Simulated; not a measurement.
# 1T-PbI2 bilayer (AA) in a perpendicular field, part 2 of 3

What dipole does a perpendicular field induce in the 1T-PbI2 bilayer (AA), and does the gap follow? A positive field points along +c.

Plane-wave DFT, PBE-D3(BJ), built-in PAW.

So far. Step 2 (Relaxation): The lattice constant a goes from 4.660 to 4.554 Å.

## 3. Atoms held, field 0, start network

A sawtooth potential applies the field, turning back in the middle of the vacuum. With the dipole correction the typed value is the field outside the slab. The induced dipole is small, so the SCF threshold is tight.

The cell differs from the one that the last finished run ended in (c 44.778 → 28.808 Å).

input.yaml reads:

```yaml
crystal:
  lattice:
    - [4.5543712259, 0.0, 0.0]
    - [-2.277185613, 3.9442011799, 0.0]
    - [0.0, 0.0, 28.8084668109]
  atoms:
    - { symbol: I, position: [0.6666666667, 0.3333333333, 0.3124081562] }
    - { symbol: Pb, position: [0.0, 0.0, 0.3783825918] }
    - { symbol: I, position: [0.3333333333, 0.6666666667, 0.444161441] }
    - { symbol: I, position: [0.6666666667, 0.3333333333, 0.555838559] }
    - { symbol: Pb, position: [0.0, 0.0, 0.6216174082] }
    - { symbol: I, position: [0.3333333333, 0.6666666667, 0.6875918438] }
kpoints:
  mp_grid: { grid: [12, 12, 1] }
  band_path:
    path: [[0, 0, 0], [0.5, 0, 0], [0.33333333, 0.33333333, 0], [0, 0, 0]]
    npoints: 16
hamiltonian:
  xc: pbe
  dispersion: d3bj
scf:
  occupations: { method: fermi_dirac, width: 0.02585 }
  convergence: { dr2_threshold: 1.0e-10 }
efield:
  axis: 3
  dipole_correction: true
  ramp_position: 0.97
  ramp_width: 0.06
  amplitude: 0
output:
  dos: { projected: true, e_range: [-6, 5] }
  write_potential: true
  write_density: true
  volumetric_format: npy
  elf: true
```

Started as:

```
$ dft run input.yaml --threads 4 --pin off --max-ram 8192MiB --backend cpu --events-out ev --progress --plain --runs-dir out
```

Numbers of over 12 decimals in the logs are rounded to 6 here.

The log of the run:

```text
[...]
Crystal: 6 atoms, lattice volume = 517.497 Å³
Basis set: ecut = 420 eV, 10159 PW (Γ)
Bands: 58, of which v1, the nominal top of the filled ones, is band 48 counted from 1 (47 counted from 0)
Symmetry: 6 space group operations
k-points: 19 of 144 (time reversal used)
[...]
SCF iter   1: F=—  HF=-53869.964818 eV  |F-HF|=—  |Δ(HF+E_count)|=         —  Δρ=5.73e-4  dr2=8.30e-3  ethr=1.77e-3  p=0.000 e·Å  D=2.73e-14 V/Å  ΔV_dip=-0.00 eV  dr2_dipole=3.30e-8  V_vac-E_F(+/−)=5.13/5.13 eV  ⟨swp⟩=13.4  Hψ=5937  notcnv=0
efield: sawtooth ramp at fractional position 0.9700 (set: `efield.ramp_position`, or a place that a band, a saddle search or an elastic batch's reference lends), width 0.0600; the density the first Hamiltonian is built on has a dipole p = 0.000 e·Å; the dipole correction subtracts the counter field D = 2.73e-14 V/Å, which shifts the + side's vacuum level by -0.00 eV against the − side's; the planar-averaged density in the ramp window peaks in size at 1.4e-6 e/Å³
[...]
SCF iter   2: F=—  HF=-53869.968148 eV  |F-HF|=—  |Δ(HF+E_count)|=   3.33e-3  Δρ=5.65e-4  dr2=1.11e-2  ethr=8.65e-6  p=-0.000 e·Å  D=-4.26e-5 V/Å  ΔV_dip=0.00 eV  dr2_dipole=2.33e-7  V_vac-E_F(+/−)=5.00/5.00 eV  ⟨swp⟩=3.0  Hψ=2476  notcnv=0  defer=70
[...]
SCF iter  11: F=-53869.967276 eV  HF=-53869.967276 eV  |F-HF|=0.00e0  |Δ(HF+E_count)|=  4.95e-10  Δρ=5.67e-8  dr2=1.71e-11  ethr=1.00e-12  p=-0.000 e·Å  D=-4.94e-8 V/Å  ΔV_dip=0.00 eV  dr2_dipole=1.15e-14  V_vac-E_F(+/−)=5.00/5.00 eV  ⟨swp⟩=13.3  Hψ=4028  notcnv=0
SCF 1 converged in 11 iterations: F = -53869.967276 eV  dr2 = 1.71e-11
[...]
NSCF: frozen V_eff on 49 k-points
efield: sawtooth ramp at fractional position 0.9700 (kept from the solve that this one continues, or follows in the run), width 0.0600; the density the first Hamiltonian is built on has a dipole p = -0.000 e·Å; the dipole correction subtracts the counter field D = -4.94e-8 V/Å, which shifts the + side's vacuum level by +0.00 eV against the − side's; the planar-averaged density in the ramp window peaks in size at 1.0e-6 e/Å³
[...]
SCF converged after 11 iterations
Free energy (F): -53869.967276 eV
[...]
Internal energy: -53869.967276 eV  (E = F + TS)
E sigma→0 (E₀):  -53869.967276 eV
Fermi energy:    0.460784 eV
Dipole field:    D = 0.000000 V/Å  (p = 0.000000 e·Å, saw-weighted, corrected)
Work function:   Φ+ = 4.9980 eV   Φ− = 4.9980 eV
Levels:          The Fermi level and band energies are counted from a zero that moves with the ramp; work functions are not
[...]
--- Band table (eV; the first three rows and the last of 19) ---
  k-point 0: bands = [... 44 lower, -1.4366, -1.3790, -1.3790, -0.8227, 1.6491, 1.7921, 2.5685, 2.5685, ... 6 higher]
  k-point 1: bands = [... 44 lower, -1.4516, -1.3571, -1.0911, -0.7968, 1.8691, 1.9741, 2.5444, 2.6304, ... 6 higher]
  k-point 2: bands = [... 44 lower, -1.4736, -1.3501, -0.9499, -0.8182, 2.1042, 2.2984, 2.6458, 2.7817, ... 6 higher]
  k-point 18: bands = [... 44 lower, -1.6105, -1.6105, -1.2466, -0.9222, 2.7804, 2.7804, 3.2483, 3.2483, ... 6 higher]
```

The job ended after 69 s (4 threads of Intel Xeon at 2.50GHz (Skylake/Cascade Lake), shared host; peak memory 1.6 GiB).

This step gave:

| Property | Result |
| --- | --- |
| dipole along the normal | 1.15e-7 e·Å |
| gap along the path | 2.447 eV |
| smallest direct gap along the path | 2.472 eV |
| ionisation energy, upper face | 6.256 eV |
| electron affinity, upper face | 3.810 eV |
| gap, the smaller of path and mesh | 2.446 eV |

Running mean over a fixed 2.7 Å (it still follows the layers) of the planar mean; the ramp of the sawtooth is left out. Electron's electrostatic potential energy less the Fermi level against z:

z (Å), electron's electrostatic potential energy less the Fermi level (eV) and a bar from the least value:
```
        4       5.00 ##############################
        5       5.00 ##############################
        6       4.95 ##############################
        7       4.20 ###########################
        8       2.19 ####################
        9      -0.30 ###########
       10      -2.92 ##
       11      -3.46 
       12      -2.60 ###
       13       0.21 #############
       14       1.83 ###################
       15       1.71 ##################
       16      -0.33 ###########
       17      -2.95 ##
       18      -3.46 
       19      -2.59 ###
       20       0.26 #############
       21       2.61 ######################
       22       4.51 ############################
       23       4.97 ##############################
       24       5.00 ##############################
       25       5.00 ##############################
```

The density of states has structure finer than the step of the table below, so its rows give means over 0.25 eV, whole bins alone (the curve runs from -6 to 3.18 eV). Peaks (eV: height): -2.200: 18.6, -2.090: 16.2, -2.000: 17.5, -1.860: 16.5, -1.400: 19.0, 2.600: 23.8, 2.680: 22.6.

Table of density of states by energy, zero at the Fermi level of the run, which the smearing sets inside the gap; means over each step:

energy (eV), density of states (states/eV a cell) and a bar:
```
    -4.50        0.0 
    -4.25        2.1 #####
    -4.00        5.4 ############
    -3.75        5.2 ###########
    -3.50        7.1 ################
    -3.25        8.1 ##################
    -3.00        9.4 #####################
    -2.75        5.7 #############
    -2.50       10.7 ########################
    -2.25       10.1 ######################
    -2.00       13.5 ##############################
    -1.75        5.8 #############
    -1.50        9.5 #####################
    -1.25        2.7 ######
    -1.00        0.0 
    -0.75        0.0 
    -0.50        0.0 
    -0.25        0.0 
     0.00        0.0 
     0.25        0.0 
     0.50        0.0 
     0.75        0.0 
     1.00        0.0 
     1.25        0.1 
     1.50        0.7 ##
     1.75        3.0 #######
     2.00        6.7 ###############
     2.25        8.8 ####################
     2.50        9.6 #####################
     2.75       11.5 ##########################
     3.00        5.1 ###########
```

Projected DOS per atom over height of the atomic layer and energy from the Fermi level. Layers: I Pb I I Pb I from below.

Values in states/eV, 22 rows by 6 columns, each cell a mean:
```
0.43 1.86 0.47 0.47 1.86 0.43
0.71 3.76 0.71 0.71 3.76 0.71
0.53 2.95 0.49 0.49 2.95 0.53
0.15 0.96 0.13 0.13 0.96 0.15
0.01 0.11 0.01 0.01 0.11 0.01
0.00 0.00 0.00 0.00 0.00 0.00
0.00 0.00 0.00 0.00 0.00 0.00
0.00 0.00 0.00 0.00 0.00 0.00
0.00 0.00 0.00 0.00 0.00 0.00
0.00 0.00 0.00 0.00 0.00 0.00
0.52 0.18 0.64 0.64 0.18 0.52
1.54 0.41 1.59 1.59 0.41 1.54
3.16 0.19 3.20 3.20 0.19 3.16
2.61 0.35 1.71 1.71 0.35 2.61
1.59 0.71 1.46 1.46 0.71 1.59
1.42 0.89 1.73 1.73 0.89 1.42
0.89 0.75 1.12 1.12 0.75 0.89
0.53 0.57 0.78 0.78 0.57 0.53
0.01 0.01 0.02 0.02 0.01 0.01
0.00 0.00 0.00 0.00 0.00 0.00
0.00 0.00 0.00 0.00 0.00 0.00
0.00 0.00 0.00 0.00 0.00 0.00
```
Columns: height of the atomic layer (Å) from 9 to 19.8 (not evenly spaced); rows upwards: energy from the Fermi level (eV) from -5.96 to 3.13.

Electronic bands along the path, in eV, zero at the Fermi level of the run, which the smearing sets inside the gap:

| point | band 45 | band 46 | band 47 | band 48 | band 49 | band 50 | band 51 | band 52 |
| --- | --- | --- | --- | --- | --- | --- | --- | --- |
| Γ | -1.90 | -1.84 | -1.84 | -1.28 | 1.19 | 1.33 | 2.11 | 2.11 |
| halfway | -1.97 | -1.84 | -1.62 | -1.34 | 1.69 | 1.99 | 2.47 | 2.56 |
| M | -2.13 | -2.00 | -1.93 | -1.69 | 1.82 | 2.03 | 2.60 | 2.64 |
| halfway | -2.21 | -2.05 | -1.59 | -1.58 | 2.23 | 2.31 | 2.60 | 2.63 |
| K | -2.07 | -2.07 | -1.71 | -1.38 | 2.32 | 2.32 | 2.79 | 2.79 |
| halfway | -2.14 | -1.87 | -1.40 | -1.37 | 2.10 | 2.23 | 2.26 | 2.46 |
| Γ | -1.90 | -1.84 | -1.84 | -1.28 | 1.19 | 1.33 | 2.11 | 2.11 |

ELF in the ca plane at fractional y = 0.000, with atoms of Pb within 0.2 Å of it. It is the smooth field of the valence electrons, not physical close to the nuclei.

Ten even steps from '0' (0.00) to '9' (0.76), each cell a mean:
```
00000000000000000000135400254100000000002541
00000000000000000001124544543110000000112354
00000000000000001344322445432234200013432234
00000000000000124678753222224687520037875322
00000000000000146899985211147999730158998621
00000000000000247999997310258999830169999741
00000000000000247899996310258999830159999731
00000000000000135789874211136898620148987421
00000000000000013466532334323466410025653223
00000000000000000122123555542122100001212345
00000000000000000000124521453100000000002452
00000000000000000000135300154200000000003540
```
Columns run along c (16.0 Å, from fractional 0.07 to 0.62 of the cell), rows up along a (4.6 Å). Atoms in or near the plane, at fractional coordinates: Pb at (0.38, 0.00), Pb at (0.62, 0.00).

Valence density in the ca plane at fractional y = 0.000, with atoms of Pb within 0.2 Å of it. It is the smooth field of the valence electrons, not physical close to the nuclei.

Ten steps, logarithmic in the rise over the least value, from '0' (0.00 × 1e0 e/Å³) to '9' (8.81 × 1e0 e/Å³), each cell a mean:
```
00000000000000000000124799853100000000001468
00000000000000000000113577642100000000011356
00000000000000000001112344321111000000111234
00000000000000000011111122111111100001111112
00000000000000000122221111112222110011222111
00000000000000000122221100112222110012222210
00000000000000000122221100112222110012222111
00000000000000000112221111111221100011222111
00000000000000000011111233221111000001111122
00000000000000000000112455432110000000011245
00000000000000000000124688752100000000001368
00000000000000000000124799863100000000002479
```
Columns run along c (16.0 Å, from fractional 0.07 to 0.62 of the cell), rows up along a (4.6 Å). Atoms in or near the plane, at fractional coordinates: Pb at (0.38, 0.00), Pb at (0.62, 0.00).

Electrostatic potential energy in the ca plane at fractional y = 0.000, with atoms of Pb within 0.2 Å of it. With pseudopotentials it is smooth inside the atoms' cores, unlike the true potential.

Values in eV, 7 rows by 16 columns, each cell a mean:
```
  5   5   5   5   5   5   5   2 -27 -33  -4   4   5   5   1 -28
  5   5   5   5   5   5   5   3  -6 -11   1   4   5   4   3  -7
  5   5   5   5   5   5   3   2   2   2   2   3   5   3   2   2
  5   5   5   5   5   5   3   1   3   3   1   1   4   3   1   3
  5   5   5   5   5   5   4   2   1   1   2   3   5   4   2   1
  5   5   5   5   5   5   5   3 -13 -21   0   4   5   5   2 -14
  5   5   5   5   5   5   5   1 -28 -32  -5   4   5   5   1 -30
```
Columns run along c (16.0 Å, from fractional 0.07 to 0.62 of the cell; values clipped at the 3rd and 97th percentile), rows up along a (4.6 Å). Atoms in or near the plane, at fractional coordinates: Pb at (0.38, 0.00), Pb at (0.62, 0.00).

The gap is 2.45 eV, with the valence edge 6.26 eV and the conduction edge 3.81 eV under the upper vacuum level. Spin-orbit coupling, left out in this run, matters for the bands of elements this heavy.

## 4. Single point, field 0.1 V/Å

input.yaml: that of step 3 with these lines changed.

```diff
@@ -26,7 +26,6 @@
   dipole_correction: true
-  ramp_position: 0.97
-  ramp_width: 0.06
-  amplitude: 0
+  ramp_position: 0.9684
+  ramp_width: 0.0632
+  amplitude: 0.1
 output:
-  dos: { projected: true, e_range: [-6, 5] }
   write_potential: true
@@ -34,2 +33 @@
   volumetric_format: npy
-  elf: true
```

The log of the run:

```text
[...]
Crystal: 6 atoms, lattice volume = 517.497 Å³
Basis set: ecut = 420 eV, 10159 PW (Γ)
Bands: 58, of which v1, the nominal top of the filled ones, is band 48 counted from 1 (47 counted from 0)
Symmetry: 6 space group operations
k-points: 19 of 144 (time reversal used)
[...]
k-point 0: bands = [... 44 lower, -1.4305, -1.3396, -1.3396, -0.8181, 1.6216, 1.8189, 2.5333, 2.5333, ... 6 higher]
  k-point 1: bands = [... 44 lower, -1.4834, -1.3213, -1.0965, -0.7864, 1.8358, 2.0060, 2.5077, 2.5972, ... 6 higher]
  k-point 2: bands = [... 44 lower, -1.4947, -1.3201, -0.9741, -0.7926, 2.0827, 2.3177, 2.6272, 2.7496, ... 6 higher]
  k-point 18: bands = [... 44 lower, -1.6095, -1.5920, -1.2604, -0.9089, 2.7645, 2.7757, 3.2517, 3.2638, ... 6 higher]
[key lines of the parts left out:]
SCF converged after 13 iterations
Free energy (F): -53869.972921 eV
Fermi energy:    0.457598 eV
Dipole field:    D = 0.039479 V/Å  (p = 0.112905 e·Å, saw-weighted, corrected)
```

It took 71 s on 4 threads; peak memory 1.4 GiB.

The dipole is 0.113 e·Å, and the gap 2.405 eV.

## 5. Atoms held, field -0.1 V/Å

input.yaml: that of step 4 with these lines changed.

```diff
@@ -28,3 +28,3 @@
   ramp_width: 0.0632
-  amplitude: 0.1
+  amplitude: -0.1
 output:
```

The log of the run:

```text
[...]
Crystal: 6 atoms, lattice volume = 517.497 Å³
Basis set: ecut = 420 eV, 10159 PW (Γ)
Bands: 58, of which v1, the nominal top of the filled ones, is band 48 counted from 1 (47 counted from 0)
Symmetry: 6 space group operations
k-points: 19 of 144 (time reversal used)
[...]
k-point 0: bands = [... 44 lower, -1.4305, -1.3396, -1.3396, -0.8181, 1.6216, 1.8189, 2.5333, 2.5333, ... 6 higher]
  k-point 1: bands = [... 44 lower, -1.4834, -1.3213, -1.0965, -0.7864, 1.8358, 2.0060, 2.5077, 2.5972, ... 6 higher]
  k-point 2: bands = [... 44 lower, -1.4947, -1.3201, -0.9741, -0.7926, 2.0827, 2.3177, 2.6272, 2.7496, ... 6 higher]
  k-point 18: bands = [... 44 lower, -1.6095, -1.5920, -1.2604, -0.9089, 2.7645, 2.7757, 3.2517, 3.2638, ... 6 higher]
[key lines of the parts left out:]
SCF converged after 13 iterations
Free energy (F): -53869.972921 eV
Fermi energy:    0.457598 eV
Dipole field:    D = -0.039479 V/Å  (p = -0.112905 e·Å, saw-weighted, corrected)
```

It took 71 s on 4 threads; peak memory 1.4 GiB; 3.8 min of CPU time.

The dipole is -0.113 e·Å, and the gap 2.405 eV.

## 6. Single point, field 0.2 V/Å

input.yaml: that of step 5 with these lines changed.

```diff
@@ -28,3 +28,3 @@
   ramp_width: 0.0632
-  amplitude: -0.1
+  amplitude: 0.2
 output:
```

The log of the run:

```text
[...]
Crystal: 6 atoms, lattice volume = 517.497 Å³
Basis set: ecut = 420 eV, 10159 PW (Γ)
Bands: 58, of which v1, the nominal top of the filled ones, is band 48 counted from 1 (47 counted from 0)
Symmetry: 6 space group operations
k-points: 19 of 144 (time reversal used)
[...]
k-point 0: bands = [... 44 lower, -1.4132, -1.2735, -1.2735, -0.8045, 1.5656, 1.8725, 2.4719, 2.4719, ... 6 higher]
  k-point 1: bands = [... 44 lower, -1.4772, -1.2585, -1.1096, -0.7582, 1.7752, 2.0620, 2.4468, 2.5363, ... 6 higher]
  k-point 2: bands = [... 44 lower, -1.4854, -1.2622, -1.0216, -0.7406, 2.0330, 2.3591, 2.5850, 2.6901, ... 6 higher]
  k-point 18: bands = [... 44 lower, -1.5911, -1.5568, -1.2965, -0.8742, 2.7313, 2.7513, 3.2729, 3.2948, ... 6 higher]
[key lines of the parts left out:]
SCF converged after 13 iterations
Free energy (F): -53869.989859 eV
Fermi energy:    0.453784 eV
Dipole field:    D = 0.078973 V/Å  (p = 0.225852 e·Å, saw-weighted, corrected)
```

The job ended after 75 s (4 threads; peak memory 1.4 GiB; 3.9 min of CPU time).

The dipole is 0.226 e·Å, and the gap 2.300 eV.

[end of part 2 of 3]

[Logs are printed without paths, hosts, clocks, repeated set-up lines and the standing remarks that a program may print on its own settings, such as how far it seeks lower states.]

[Hosts, paths, dates, database ids (printed as entryN), source tags and the programs' standing remarks are cut or masked in the printed files.]

[Maps of the electrostatic potential energy from the program leave out the sawtooth potential of an applied field or a dipole correction, so their vacuum need not be flat; planar profiles and work functions include it.]
